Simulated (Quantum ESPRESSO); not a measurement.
# Wannier-interpolated electron–phonon scattering in Pb (Fm-3m), part 3 of 5

How strongly do phonons scatter the electrons of Pb (Fm-3m), and how dense must the meshes be?

Quantum ESPRESSO 7.5; DFT PBEsol, scalar-relativistic, plane waves, PseudoDojo 0.4.1 norm-conserving pseudopotentials.

So far. Step 3 (Ground state): The Fermi level lies at 11.42 eV and the pressure is 0.004 GPa. Step 4 (Phonons on the coarse mesh): The lowest mode off the zone centre lies at 25.3 cm⁻¹ and the highest of all solved modes at 78.1 cm⁻¹, so the solved wavevectors are stable. The acoustic modes at the centre lie within 4.6 cm⁻¹ of zero before the sum rule is imposed.

## (7) Wannier functions and couplings

Projections Pb s, p start 4 Wannier functions; states up to 5.0 eV over the Fermi level are frozen. Hamiltonian, force constants and couplings go to real space.

Input file epw1.in:

```
--
 &inputepw
    prefix='x',
    outdir='./tmp',
    dvscf_dir='./save',
    elph=.true.,
    etf_mem=1,
    nbndsub=4,
    bands_skipped='exclude_bands = 1-5',
    use_ws=.true.,
    vme='wannier',
    asr_typ='crystal',
    nk1=12,
    nk2=12,
    nk3=12,
    nq1=4,
    nq2=4,
    nq3=4,
    amass(1)=207.2,
    epwwrite=.true.,
    epwread=.false.,
    wannierize=.true.,
    num_iter=300,
    dis_win_max=37.02,
    dis_froz_max=16.424,
    proj(1)='Pb:s;p',
    wdata(1)='dis_num_iter = 600',
    wdata(2)='guiding_centres = .true.',
    wdata(3)='num_print_cycles = 50',
    wdata(4)='dis_mix_ratio = 0.7',
    band_plot=.true.,
    filkf='path.dat',
    filqf='path.dat',
    fsthick=100.0,
    efermi_read=.true.,
    fermi_energy=11.4243,
 /
```

On the command line:

```sh
OMP_NUM_THREADS=1 mpirun -n 8 epw.x -nk 8 -in epw1.in > epw1.out
```

Output:

```text
[the first part of the log is left out]
     Number of WS vectors for phonons       93
     Number of WS vectors for electron-phonon       93
     Maximum number of cores for efficient parallelization       93
     Inside velocity step 1
     Velocity matrix elements calculated
     Writing Hamiltonian, Dynamical matrix and EP vertex in Wann rep to file
     ===================================================================
     Memory usage:  VmHWM =       307Mb
                   VmPeak =       774Mb
     ===================================================================
     Using q-mesh file: path.dat
     WARNING: q-point weigths do not add up to 1 [loadqmesh_serial]
     Size of q point mesh for interpolation:         35
     Using k-mesh file: path.dat
     WARNING: k-point weigths do not add up to 1 [loadkmesh_para]
     Size of k point mesh for interpolation:         35
     Fermi energy coarse grid =  11.457472 eV
     ===================================================================
     Fermi energy is read from the input file: Ef =  11.424300 eV
     ===================================================================
     Skipping    5 occupied bands:
     The Fermi level will be determined with   4.00000 electrons
              ibndmin =     1  ebndmin =    -0.442 eV
              ibndmax =     4  ebndmax =    19.046 eV
     Number of ep-matrix elements per pool :          240 ~=    1.88 Kb (@ 8 bytes/ DP)
     We only need to compute       35 q-points
     ===================================================================
     Memory usage:  VmHWM =       307Mb
                   VmPeak =       774Mb
     ===================================================================
```

The job ended after 6.2 min (8 MPI ranks of Arm Neoverse V2, shared host; 50 min of CPU time).

This step gave:

```
r.m.s. error of the interpolated bands from 2 eV under to 1 eV over the Fermi level : 7.9 meV
largest error in that range                                                         : 17.5 meV
spreads of the Wannier functions                                                    : 1.676, 3.755, 3.755, 3.755 Å²
lowest interpolated frequency on the path                                           : 0 cm⁻¹
```

The electronic bands at the labelled points (eV, zero at the Fermi level; # counts the bands kept):

```tsv
point	#1	#2	#3	#4	#5
K	-6.82	-2.35	-1.28	2.99	6.49
halfway	-10.06	0.61	2.31	6.76	9.70
Γ	-11.87	7.49	7.49	7.49	10.06
0.44 of the way	-10.90	1.58	6.58	6.58	9.18
L	-8.17	-4.30	5.63	5.63	9.46
halfway	-7.58	-3.37	1.39	3.29	8.87
W	-6.63	-1.42	-1.42	0.22	10.92
0.40 of the way	-6.67	-2.63	0.18	0.69	8.35
X	-6.74	-3.35	2.05	2.05	5.37
```

The same for Wannier interpolation:

```tsv
point	#1	#2	#3	#4
K	-6.82	-2.33	-1.27	2.99
Γ	-11.87	7.56	7.56	7.56
L	-8.17	-4.30	5.64	5.64
W	-6.63	-1.42	-1.42	0.22
X	-6.74	-3.35	2.05	2.05
```

The first set of electronic bands as a text plot (rows in eV, shown from -8.0 to 5.4 only):

```
    5.1 |                      *            ***                 *
    4.5 |    **      ***
    4.0 |  **                                 ***
    3.4 | *        **           **               **
    2.9 |*           *                         **
    2.3 |         *                                *            *
    1.7 |          **             **                          **
    1.2 |       **                               ** **       *
    0.6 |      *  *                                   *    **
    0.1 |                           *              *   ******
   -0.5 |    ** **                                  **   **
   -1.0 |* **  *                                      *
   -1.6 | *  **                      **               ***
   -2.2 |* **                                       **   **
   -2.7 |                              **          *       **
   -3.3 |                                        **          ****
   -3.8 |                                **   ***
   -4.4 |                                  ***
   -4.9 |
   -5.5 |
   -6.1 |
   -6.6 |*                                            ***********
   -7.2 | *                                        ***
   -7.7 |  **                                  ****
         K                 Γ               L            W       X
```

Phonon branches along the path, in cm⁻¹:

```tsv
point	branch 1	branch 2	branch 3
K	44	60	68
halfway	29	42	66
Γ	0	0	0
0.44 of the way	24	24	54
L	34	34	78
halfway	43	56	72
W	56	62	62
0.40 of the way	51	51	68
X	41	41	68
```

The phonon branches as a text plot (rows in cm⁻¹):

```
     77 |                                ******
     73 |    ***                       **      ****
     70 |  **   **                   **            *
     67 |**       *                                 **   ********
     64 |  **                       *                 ***
     60 |*   **    **                              ***
     57 |                                        **    ****
     54 |      *                  **                  *  **
     51 |            *                         **   **     **
     47 |       **                                 *         *
     44 |**                                   *  **           **
     41 |  ****   *             **             **             ***
     38 |      *      **                    ***
     34 |       ** **                    *****
     31 |                      *     ****
     28 |         *  *  **          *
     24 |          **             **
     21 |            ***
     18 |                       **
     15 |             *****  ***
     11 |               **
      8 |                 *  **
      5 |                 *
      2 |                  **
         K                 Γ               L            W       X
```

Near the Fermi level the interpolated bands miss those of pw.x by 8 meV r.m.s. and 18 meV at most, each level matched to the nearest interpolated one; the r.m.s. value is under the 60 meV set for going on.

## (8) Coupling and Tc: fine k 20×20×20, q 10×10×10, width 0.15 eV, window 0.61 eV

The couplings are interpolated to a fine mesh near the Fermi level; their sum gives α²F and λ, and the linearised gap equation gives Tc.

Input file a2f-1.in:

```
--
 &inputepw
    prefix='x',
    outdir='./tmp',
    dvscf_dir='./save',
    elph=.true.,
    etf_mem=1,
    nbndsub=4,
    bands_skipped='exclude_bands = 1-5',
    use_ws=.true.,
    vme='wannier',
    asr_typ='crystal',
    nk1=12,
    nk2=12,
    nk3=12,
    nq1=4,
    nq2=4,
    nq3=4,
    amass(1)=207.2,
    epwwrite=.false.,
    epwread=.true.,
    wannierize=.false.,
    nkf1=20,
    nkf2=20,
    nkf3=20,
    nqf1=10,
    nqf2=10,
    nqf3=10,
    mp_mesh_k=.true.,
    ephwrite=.true.,
    eliashberg=.true.,
    liso=.true.,
    limag=.true.,
    tc_linear=.true.,
    tc_linear_solver='lapack',
    fsthick=0.61,
    degaussw=0.15,
    degaussq=0.5,
    nqstep=500,
    muc=0.13,
    wscut=0.3,
    nsiter=500,
    nstemp=7,
    temps=0.5 1.0 2.0 4.0 8.0 16.0 32.0,
 /
```

On the command line:

```sh
OMP_NUM_THREADS=1 mpirun -n 8 epw.x -nk 8 -in a2f-1.in > a2f-1.out
```

Output:

```text
[the first part of the log is left out]
            Electron smearing (eV) =    0.150000000000000D+00
                 Fermi window (eV) =    0.610000000000000D+00
     Finish writing .ephmat files
     ===================================================================
     Memory usage:  VmHWM =        41Mb
                   VmPeak =       517Mb
     ===================================================================
     Finish writing dos file x.dos
     Finish writing phdos files x.phdos and x.phdos_proj
     ===================================================================
     Solve isotropic Eliashberg equations
     ===================================================================
     Finish reading freq file
                  Fermi level (eV) =     1.1443060225E+01
     DOS(states/spin/eV/Unit Cell) =     2.8845053823E-01
            Electron smearing (eV) =     1.5000000000E-01
                 Fermi window (eV) =     6.1000000000E-01
     Nr irreducible k-points within the Fermi shell =        74 out of       256
           1 bands within the Fermi window
     Finish reading egnv file
     Max nr of q-points =       340
     Finish reading ikmap files
     Start reading .ephmat files
     Finish reading .ephmat files
     a2f file is not found to estimate initial gap: calculating a2f files
     Finish reading a2f file
     Electron-phonon coupling strength =    1.0283037
     Estimated Tc using McMillan expression =   4.1711 K for muc =   0.1300
     Estimated Tc using Allen-Dynes modified McMillan expression =   4.4042 K
     Estimated Tc using SISSO machine learning model =   4.0354 K
     Estimated w_log =   5.7319 meV
     Estimated BCS superconducting gap using McMillan Tc =   0.6326 meV
     WARNING WARNING WARNING
     The code may crash since tempsmax =   32.000 K is larger than McMillan Tc =     4.171 K
     Start: Solving (isotropic) linearized Eliashberg equation with solver = lapack
     For the first Temp.    0.50  K
       Total number of frequency points nsiw(     1) =   1108
       Cutoff frequency wscut =     0.3001
     Superconducting transition temp. Tc is the one which has Max. eigenvalue close to 1
      -----------------------------------------------------------------
             Temp.       Max.         nsiw     wscut    Nr. of iters
             (K)       eigenvalue    (itemp)   (eV)      to Converge
      -----------------------------------------------------------------
             0.50      3.0137507     1108      0.3001        1
             1.00      2.4112374      554      0.3002        1
             2.00      1.8168191      277      0.3005        1
             4.00      1.2355301      139      0.3021        1
             8.00      0.6868181       69      0.3010        1
            16.00      0.2615224       35      0.3075        1
            32.00      0.0624767       17      0.3032        1
      -----------------------------------------------------------------
     Finish: Solving (isotropic) linearized Eliashberg equation
```

Wall time 40 s (8 MPI ranks).

This step gave:

```
coupling constant λ                  : 1.028
log mean phonon energy ħω_log        : 5.732 meV
density of states at the Fermi level : 0.2885 states/eV a spin and cell
Fermi level on the fine mesh         : 11.44 eV
```

Table of a2F by phonon energy; read off at these points:

phonon energy (meV), a2F and a bar:
```
    0.250      0.000 
    0.500      0.000 
    0.750      0.001 
    1.000      0.004 
    1.250      0.007 
    1.500      0.010 
    1.750      0.011 
    2.000      0.015 
    2.250      0.029 #
    2.500      0.059 ##
    2.750      0.095 ###
    3.000      0.117 ####
    3.250      0.119 ####
    3.500      0.132 ####
    3.750      0.178 #####
    4.000      0.255 ########
    4.250      0.342 ##########
    4.500      0.427 #############
    4.750      0.516 ################
    5.000      0.609 ##################
    5.250      0.671 ####################
    5.316      0.678 ####################
    5.500      0.663 ####################
    5.750      0.566 #################
    6.000      0.438 #############
    6.250      0.382 ############
    6.500      0.415 #############
    6.750      0.461 ##############
    6.853      0.464 ##############
    7.000      0.444 #############
    7.250      0.370 ###########
    7.500      0.302 #########
    7.750      0.309 #########
    8.000      0.445 #############
    8.250      0.710 #####################
    8.500      0.952 #############################
    8.647      0.995 ##############################
    8.750      0.960 #############################
    9.000      0.729 ######################
    9.250      0.439 #############
    9.500      0.221 #######
    9.750      0.092 ###
   10.000      0.029 #
   10.250      0.007 
   10.500      0.001
```

λ = 1.03 and ħω_log = 5.73 meV. The eigenvalue passes 1 near 5.4 K.

## (9) Resistivity: fine k 24×24×24, q 12×12×12, adaptive width, window 0.32 eV

The Boltzmann equation is solved by iteration on a fine mesh; only states within the window around the Fermi level enter.

Input file bte-1.in:

```
--
 &inputepw
    prefix='x',
    outdir='./tmp',
    dvscf_dir='./save',
    elph=.true.,
    etf_mem=1,
    nbndsub=4,
    bands_skipped='exclude_bands = 1-5',
    use_ws=.true.,
    vme='wannier',
    asr_typ='crystal',
    nk1=12,
    nk2=12,
    nk3=12,
    nq1=4,
    nq2=4,
    nq3=4,
    amass(1)=207.2,
    epwwrite=.false.,
    epwread=.true.,
    wannierize=.false.,
    nkf1=24,
    nkf2=24,
    nkf3=24,
    nqf1=12,
    nqf2=12,
    nqf3=12,
    mp_mesh_k=.true.,
    scattering=.true.,
    iterative_bte=.true.,
    epmatkqread=.false.,
    assume_metal=.true.,
    int_mob=.false.,
    carrier=.false.,
    ngaussw=-99,
    mob_maxiter=200,
    broyden_beta=0.7,
    fsthick=0.32,
    degaussw=0.0,
    nstemp=6,
    temps=150 200 273 300 400 500,
    restart=.false.,
    selecqread=.false.,
 /
```

On the command line:

```sh
OMP_NUM_THREADS=1 mpirun -n 8 epw.x -nk 8 -in bte-1.in > bte-1.out
```

Output:

```text
[the first part of the log is left out]
     =============================================================================================
     Start solving iterative Boltzmann Transport Equation
     =============================================================================================
     Iteration number:         1
     =============================================================================================
       Temp     Fermi        DOS        Population SR                 Conductivity
        [K]      [eV]    [states/Ry] [carriers per cell]               [Ohm.cm]^-1
     =============================================================================================
      150.000  11.4326   0.22113E+01  -0.88818E-15    0.196735E+06    0.252305E-13   -0.428918E-12
                                      -0.15543E-14   -0.756914E-12    0.196735E+06    0.201844E-12
                                       0.26645E-13   -0.100922E-12   -0.403687E-12    0.196735E+06
      200.000  11.4326   0.21803E+01  -0.13323E-14    0.152227E+06   -0.504609E-12    0.252305E-13
                                      -0.33307E-14   -0.403687E-12    0.152227E+06   -0.151383E-12
                                      -0.33307E-14   -0.252305E-13   -0.171567E-11    0.152227E+06
      273.000  11.4326   0.21356E+01   0.22204E-15    0.116347E+06   -0.504609E-13    0.252305E-13
                                       0.55511E-14    0.252305E-13    0.116347E+06   -0.857836E-12
                                      -0.22204E-15   -0.504609E-13    0.177008E-30    0.116347E+06
      300.000  11.4326   0.21108E+01  -0.22204E-15    0.106861E+06   -0.264920E-12    0.504609E-13
                                      -0.22204E-15    0.227074E-12    0.106861E+06    0.983988E-12
                                      -0.33307E-14    0.176613E-12   -0.252305E-13    0.106861E+06
      400.000  11.4324   0.19148E+01   0.00000E+00    0.810973E+05    0.126152E-13    0.100922E-12
                                       0.88818E-15    0.630762E-13    0.810973E+05    0.378457E-12
                                       0.15543E-14   -0.883066E-13   -0.681222E-12    0.810973E+05
      500.000  11.4321   0.16214E+01   0.33307E-15    0.645116E+05   -0.441533E-13   -0.693838E-13
                                       0.99920E-15    0.567685E-13    0.645116E+05   -0.428918E-12
                                      -0.99920E-15   -0.252305E-13   -0.618146E-12    0.645116E+05
                                                      0.196735E+06    Max error
     [...]
     Iteration number:        27
     =============================================================================================
       Temp     Fermi        DOS        Population SR                 Conductivity
        [K]      [eV]    [states/Ry] [carriers per cell]               [Ohm.cm]^-1
     =============================================================================================
      150.000  11.4326   0.22113E+01   0.22204E-15    0.201258E+06    0.504609E-13   -0.504609E-13
                                      -0.17764E-14    0.605531E-12    0.201258E+06    0.126152E-11
                                      -0.22204E-14    0.756914E-13   -0.201844E-12    0.201258E+06
      200.000  11.4326   0.21803E+01  -0.88818E-15    0.155785E+06   -0.252305E-12   -0.353226E-12
                                      -0.82157E-14   -0.100922E-12    0.155785E+06    0.146337E-11
                                      -0.37748E-14    0.756914E-13   -0.403687E-12    0.155785E+06
      273.000  11.4326   0.21356E+01  -0.88818E-15    0.119086E+06    0.756914E-13    0.100922E-12
                                       0.35527E-14   -0.100922E-12    0.119086E+06    0.201844E-12
                                       0.13323E-14   -0.126152E-12    0.454148E-12    0.119086E+06
      300.000  11.4326   0.21108E+01   0.22204E-15    0.109379E+06   -0.176613E-12    0.756914E-13
                                      -0.28866E-14    0.100922E-12    0.109379E+06   -0.555070E-12
                                       0.28866E-14    0.126152E-12   -0.555070E-12    0.109379E+06
      400.000  11.4324   0.19148E+01   0.00000E+00    0.830064E+05    0.138768E-12   -0.126152E-13
                                       0.33307E-15   -0.883066E-13    0.830064E+05   -0.908297E-12
                                      -0.16653E-14    0.100922E-12   -0.121106E-11    0.830064E+05
      500.000  11.4321   0.16214E+01   0.00000E+00    0.660296E+05    0.756914E-13    0.252305E-13
                                       0.55511E-15   -0.504609E-13    0.660296E+05    0.845220E-12
                                       0.16653E-14   -0.126152E-13    0.109753E-11    0.660296E+05
                                                      0.891509E-06    Max error
```

Wall time 41 s (8 MPI ranks).

Numbers from this step:

```yaml
iterations: 27
resistivity_at_300_k: 9.143 μΩ cm
```

Resistivity, by row:

```tsv
T (K)	rho_xx (μΩ cm)	rho_yy	rho_zz	relaxation-time approximation, mean of the axes (μΩ cm)
150	4.969	4.969	4.969	5.711
200	6.419	6.419	6.419	7.407
273	8.397	8.397	8.397	9.732
300	9.143	9.143	9.143	10.6
400	12.05	12.05	12.05	13.98
500	15.14	15.14	15.14	17.57
```

ρ(300 K) = 9.14 μΩ cm; the relaxation-time start gave 10.6. One mesh does not show convergence. The largest adaptive width printed is 0.59 eV, against a window of 0.32 eV outside which no state is counted.

(Part 3 of 5 ends here.)

[The logs of pw.x and epw.x are selected lines.]

[Logs are printed without paths, hosts, clocks, repeated set-up lines and the standing remarks that a program may print on its own settings, such as how far it seeks lower states.]

[Hosts, paths, dates, database ids (printed as entryN), source tags and the programs' standing remarks are cut or masked in the printed files.]
